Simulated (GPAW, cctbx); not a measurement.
## HfN under hydrostatic strain (PBE): the 111 structure factor

Question: how do the X-ray and electron structure factors of 111 follow the lattice constant, and does the bonding part keep its size?

HfN (Fm-3m, 8 atoms in the cube) is run at 7 fixed lattice constants; settings at the smallest: PBE, 600 eV, 12×12×12 k-points, Fermi–Dirac width 0.1 eV. All densities: GPAW, PBE, all-electron density rebuilt from PAW, static atoms, no spin–orbit coupling; “free” means superposed spherical PBE atoms. F and V are absolute values.

```csv
a (Å),d (Å),F free (e),F crystal (e),ΔF (e),V free (V),V crystal (V),Δρ at the bond midpoint (e/Å³)
4.3584,2.5163,225.25,223.89,-1.35,12.183,12.658,-0.01
4.4265,2.5556,225.90,224.54,-1.37,11.768,12.240,0.00
4.4855,2.5897,226.46,225.08,-1.38,11.425,11.895,0.00
4.5400,2.6212,226.96,225.57,-1.39,11.120,11.588,0.00
4.6580,2.6893,228.00,226.58,-1.42,10.497,10.963,0.00
4.7216,2.7260,228.53,227.09,-1.44,10.182,10.648,0.00
```

**Problem.** Fit |V(111)| of the crystal against a and predict it at a = 4.5990 Å.

Take x = a − 4.5. Least squares by hand for |V| = A + B·x, n = 6: Σx = 0.19000, Σy = 69.9920, Σx² = 0.101334, Σxy = 1.6908. B = (nΣxy − ΣxΣy)/(nΣx² − (Σx)²) = -5.5146, A = (Σy − BΣx)/n = 11.8400. Residuals: +0.037, -0.005, -0.025, -0.031, -0.006, +0.030 V.

At x = 0.0990 the line gives 11.294 V.

A parabola through the same points has an x² coefficient of +1.9782 (r.m.s. residual 0.001, against 0.026 for the line) and gives 11.268 V.

The withheld run gives 11.269 V: the line misses by +0.025 and the parabola by -0.001 V, on a range of 2.010 V across the series. Its full row: a (Å) 4.5990, d (Å) 2.6552, F free (e) 227.48, F crystal (e) 226.08, ΔF (e) -1.40, V free (V) 10.802, V crystal (V) 11.269, Δρ at the bond midpoint (e/Å³) 0.00.

|V| falls by 0.250 V, or 2.2 %, for each per cent of expansion. The bonding part ΔF goes from -1.35 e at the smallest cell to -1.44 e at the largest, so it grows as the cell expands. In V it is worth +3.9 to +4.6 %.

Wall times in the study that this comes from, which may hold more runs than are used here (HfN), on shared hosts:

| program | run | level | atoms | k-mesh | cutoff | hardware | runs | wall time |
| --- | --- | --- | --- | --- | --- | --- | --- | --- |
| GPAW | SCF and density | PBE | 2 | 12×12×12 | 600 eV | 4 MPI ranks of Arm Neoverse N1 | 1 | 17 s |
| cctbx | structure factors | – | – | – | – | 1 thread of Arm Neoverse N1 | 6 | 0.39 to 0.99 s each |
| GPAW | SCF and density | PBE | 2 | 12×12×12 | 600 eV | 4 MPI ranks of AMD EPYC 7B13 (Zen 3) | 1 | 9.7 s |
| cctbx | structure factors | – | – | – | – | 1 thread of AMD EPYC 7B13 (Zen 3) | 1 | 0.27 s |
| GPAW | SCF and density | PBE | 2 | 11×11×11 | 600 eV | 4 MPI ranks of Arm Neoverse N1 | 5 | 12 to 26 s each |

Each time is that of one step. Some steps read the files of earlier runs, which need not all be listed here.

[Logs are printed without paths, hosts, clocks, repeated set-up lines and the standing remarks that a program may print on its own settings, such as how far it seeks lower states.]
